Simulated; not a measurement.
Entries from a set of simulations; values are calculated unless marked as measured.

## Work function of Pt(110): what the settings cost and change

The cell holds 7 atoms: 7 Pt. Cell: a = 3.920 Å, b = 2.772 Å, c = 26.316 Å, α = 90.0°, β = 90.0°, γ = 90.0°. Vacuum lies along c.

| Property | Result |
| --- | --- |
| method | plane-wave DFT, PBE, built-in PAW (and 8 further levels or steps) |
| program | unnamed code |
| settings of one run | metal Pt, face 110, setting PBE, built-in PAW (420 eV) |
| cost | 11 runs, 38 min in all on 4 threads of Arm Neoverse N1, shared host (the runs of this entry) |
| notes | The program’s warnings: xc potential rough in thin density. The ladder’s slabs use the tabulated experimental lattice constant (two decimals; a low-temperature value for the alkali metals). |
| work function, PBE, built-in PAW (420 eV) | 5.244 eV |
| work function, LDA, built-in PAW (420 eV) | 5.627 eV |
| work function, RPBE, built-in PAW (420 eV) | 5.078 eV |
| work function, r2SCAN, built-in PAW (500 eV) | 5.266 eV |
| work function, LDA, norm-conserving (1143 eV) | 5.632 eV |
| work function, PBE, all layers relaxed | 5.275 eV |
| work function, PBE with spin-orbit coupling (420 eV) | 5.227 eV |

PBE on the default files gives 5.24 eV, and the settings tried spread the value from 5.08 to 5.63 eV. At one geometry LDA lies 0.38 eV above PBE.

[Hosts, paths, dates, database ids (printed as entryN), source tags and the programs' standing remarks are cut or masked in the printed files.]

[Maps of the electrostatic potential energy from the program leave out the sawtooth potential of an applied field or a dipole correction, so their vacuum need not be flat; planar profiles and work functions include it.]
